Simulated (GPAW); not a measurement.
# MoSeS (2H monolayer (Janus)): changed settings of a GW run in GPAW

What do changed inputs do to GW on MoSeS (2H monolayer (Janus))?

Method: PBE and many-body steps on it, plane waves, in GPAW 26.7.0.

## 1. The starting structure

The cell holds 3 atoms: 1 Mo, 1 S and 1 Se. Its edges and angles: a = 3.249 Å, b = 3.249 Å, c = 14.500 Å, α = 90.0°, β = 90.0°, γ = 120.0°. Vacuum lies along c.

Structure file:

```
Mo S Se
1.0
     3.24928    0.00000    0.00000
    -1.62464    2.81396    0.00000
     0.00000    0.00000   14.50000
Mo S Se
1 1 1
Cartesian
  0.0000 1.8760 7.3082
  1.6246 0.9380 8.8376
  1.6246 0.9380 5.6042
```

The structure was relaxed with PBE. The runs that relaxed it are not among those shown.

## 2. Base

This step: GPAW 26.7.0; G0W0 on PBE, plane waves, PAW.

Now the one-shot GW correction: screening in the RPA, then the self-energy of the levels asked for.

Input file run.py:

```python
import json
import numpy as np
from gpaw.mpi import world
from gpaw.response.g0w0 import G0W0

gw = G0W0('full.gpw',
    filename='gw',
    kpts=[0, 9],
    bands=(11, 15),
    ecut=30,
    nbands=49,
    truncation='2D',
    integrate_gamma='sphere',
    q0_correction=True,
    frequencies={'type': 'nonlinear', 'domega0': 0.15, 'omega2': 15.0},
    eta=0.1,
    nblocksmax=True)
gw.calculate()
res = {mode: {k: v for k, v in r.items() if k != 'sigma_eskwn'}
       for mode, r in gw.all_results.items()}

if world.rank == 0:
    with open('result.json', 'w') as f:
        json.dump(res, f, default=lambda x: x.tolist())
```

The run is started by

```console
> mpirun -n 16 gpaw python run.py
```

Numbers of over 12 decimals in the logs are rounded to 6 here.

The program printed:

```text
Using integrator: PointIntegrator
NonLinearFrequencyDescriptor(from 0.000 to 86.196 eV, 171 points)
Nonperiodic BCs:  [False False  True]
Using integrator: PointIntegrator
NonLinearFrequencyDescriptor(from 0.000 to 86.196 eV, 171 points)
Nonperiodic BCs:  [False False  True]
Applying analytical 2D correction to W:
    Evaluating Gamma point contribution to W on a 15x15x1 grid
  ___  _ _ _
 |   || | | |
 | | || | | |
 |__ ||_____|
 |___|

BZ k-points: Symmetries present (total): 6

  [... matrices ...]
144 k-points: 12 x 12 x 1 Monkhorst-Pack grid + [1/24,1/24,0.000000]
19 k-points in the irreducible part of the Brillouin zone
       k-points in crystal coordinates                weights
   0:    -0.00000000   -0.00000000    0.00000000          1/144
   1:     0.08333333   -0.00000000    0.00000000          6/144
   2:     0.16666667   -0.08333333    0.00000000          6/144
   3:     0.16666667   -0.00000000    0.00000000          6/144
   4:     0.25000000   -0.08333333    0.00000000         12/144
   5:     0.25000000   -0.00000000    0.00000000          6/144
   6:     0.33333333   -0.16666667    0.00000000          6/144
   7:     0.33333333   -0.08333333    0.00000000         12/144
   8:     0.33333333   -0.00000000    0.00000000          6/144
   9:     0.33333333    0.33333333    0.00000000          2/144
          ...
  18:     0.50000000    0.50000000    0.00000000          3/144

Distributing spins, k-points and bands (1 x 2 x 4) over 4 processes
Number of blocks: 4

Quasi particle states:
k-points (IBZ indices): [0, 9]
Band range: (11, 15)
  [... matrices ...]
Computational parameters:
Plane wave cut-off: 30 eV
Number of bands: 49
Coulomb cutoff: 2D
Broadening: 0.1 eV

fxc modes: GW
Kernel: RPA
Using full-frequency real axis integration
Summing all q:

Calculating screened Coulomb potential
2D Coulomb truncation
NonLinearFrequencyDescriptor(from 0.000 to 86.196 eV, 171 points)
Removing empty qpoint cache files...

Calculating chi0 body with:
    Ground state adapter containing:
    Number of spins: 1
    Number of kpoints: 144
    Number of irreducible kpoints: 19
    Number of completely occupied states: 13
    Number of partially occupied states: 13
    Occupied states memory: 3.65625 M / cpu

    Linear response parametrization:
    q_c: [-2.0816681711721685e-17, -2.0816681711721685e-17, 0.0]
    Number of frequency points: 171
    Planewave cutoff: 30.0
    Number of bands: 49
    Number of planewaves: 55
    Broadening (eta): 0.1
    comm.size: 16
    kncomm.size: 4
    blockcomm.size: 4

    Memory estimate of potentially large arrays:
        chi0_wGG: 1.973248 M / cpu
Integrating chi0 body.

Symmetries of q_c:
    Direct symmetries (Uq -> q): 6
    Indirect symmetries (TUq -> q): 6
In total 12 allowed symmetries.

  [... matrices ...]
19 groups of equivalent kpoints. 86.805556% reduction.

Integral kind: spectral function
Integrating chi0 head and wings.

Symmetries of q_c:
    Direct symmetries (Uq -> q): 6
    Indirect symmetries (TUq -> q): 6
In total 12 allowed symmetries.

  [... matrices ...]
19 groups of equivalent kpoints. 86.805556% reduction.

Integral kind: spectral function wings

Calculating chi0 body with:
    Ground state adapter containing:
    Number of spins: 1
    Number of kpoints: 144
    Number of irreducible kpoints: 19
    Number of completely occupied states: 13
    Number of partially occupied states: 13
[... the further q-points ...]

Results:
f:      Occupation numbers
eps:     KS-eigenvalues [eV]
vxc:     KS vxc [eV]
exx:     Exact exchange [eV]
sigma:   Self-energies [eV]
dsigma:  Self-energy derivatives
Z:       Renormalization factors
qp:      QP-energies [eV]

k-point 0 (0): (-0.000, -0.000, 0.000)                GW
band       f     eps     vxc     exx   sigma  dsigma       Z      qp
                                                                   GW
  11   1.000  -1.078 -18.738 -20.037   2.161  -0.365   0.732  -0.447
  12   1.000   0.087 -17.568 -18.501   1.693  -0.371   0.729   0.640
  13   0.000   2.894 -18.496 -13.827  -2.569  -0.367   0.732   4.431
  14   0.000   2.894 -18.496 -13.827  -2.569  -0.367   0.732   4.431

k-point 1 (9): (0.333, 0.333, 0.000)                GW
band       f     eps     vxc     exx   sigma  dsigma       Z      qp
                                                                   GW
  11   1.000  -1.975 -16.807 -19.620   3.159  -0.432   0.698  -1.734
  12   1.000   0.091 -18.744 -19.007   1.308  -0.361   0.735   0.859
  13   0.000   1.646 -20.466 -16.171  -2.031  -0.368   0.731   3.302
  14   0.000   2.924 -18.027 -13.037  -2.908  -0.357   0.737   4.458
```

Run time: 39 s. Hardware: 16 MPI ranks of Arm Neoverse V2, shared host; peak memory 6.9 GiB; 9.8 min of CPU time.

This step gave:

| Property | Result |
| --- | --- |
| G0W0 gap on the points computed | 2.443 eV |
| least direct G0W0 gap on the computed points | 2.443 eV |
| Z at the valence top | 0.7350 |
| Z at the conduction bottom | 0.7310 |
| starting gap on the mesh | 1.556 eV |
| k of the valence top | 0.3333, 0.3333, 0 |
| k of the conduction bottom | 0.3333, 0.3333, 0 |

The gap on the mesh goes from 1.56 eV to 2.44 eV, a correction of +0.89 eV.

## 3. Point off the mesh

Changes to run.py since step 2:

```diff
@@ -7,6 +7,6 @@
     filename='gw',
-    kpts=[0, 9],
+    kpts=[[0.137, 0.291, 0]],
     bands=(11, 15),
-    ecut=30,
-    nbands=49,
+    ecut=40,
+    nbands=76,
     truncation='2D',
```

The run is started by

```console
> mpirun -n 16 gpaw python run.py
```

The program printed:

```text

--- the script ended with ---
ValueError: Could not find k-point: [0.137, 0.291, 0]
```

Run time: 12 s. Hardware: 16 MPI ranks; peak memory 2.8 GiB.

The run stopped with an error after 12 s.

The program's words: ValueError: Could not find k-point: [0.137, 0.291, 0]

The fault put into this input: point off the mesh.

## 4. Side by side

Times are wall times on 16 MPI ranks of Arm Neoverse V2, shared host, good to a factor of about two.

```
 run     mesh  bands  screening cutoff (eV)  DFT gap (eV)  gap on the mesh (eV)  direct (eV)  time
base  12×12×1     49                     30         1.556                 2.443        2.443  39 s
```

## 5. Outcome

| Quantity | Value |
| --- | --- |
| base | 2.443 eV |
| known limits | not at the basis limit; no spin-orbit coupling |

**Reading.** Bands and cutoff are finite, so the gap is not at the basis limit. The miss can reach some tenths of an eV and take either sign; the mesh is an error of its own. These stock PAW sets were not made for GW; the filled d or f shell of Se lies in the frozen core, which bears on start and correction. In the G0W0 run levels were corrected at 2 k points alone, so a gap called «on the mesh» is the least over those, and an edge elsewhere would be missed. Mesh or cutoff lie under what a gap needs, so these runs test behaviour and cost; their gaps are not to be quoted. The many-body steps are scalar-relativistic: spin-orbit coupling is not in them.

[Paths, hosts, dates, memory and timing lines, banners, echoed tables and standing remarks are left out of the program output.]

[Logs are printed without paths, hosts, clocks, repeated set-up lines and the standing remarks that a program may print on its own settings, such as how far it seeks lower states.]

[Runs of the session that timed out or met a known fault of the program may be left out.]

[Hosts, paths, dates, database ids (printed as entryN), source tags and the programs' standing remarks are cut or masked in the printed files.]
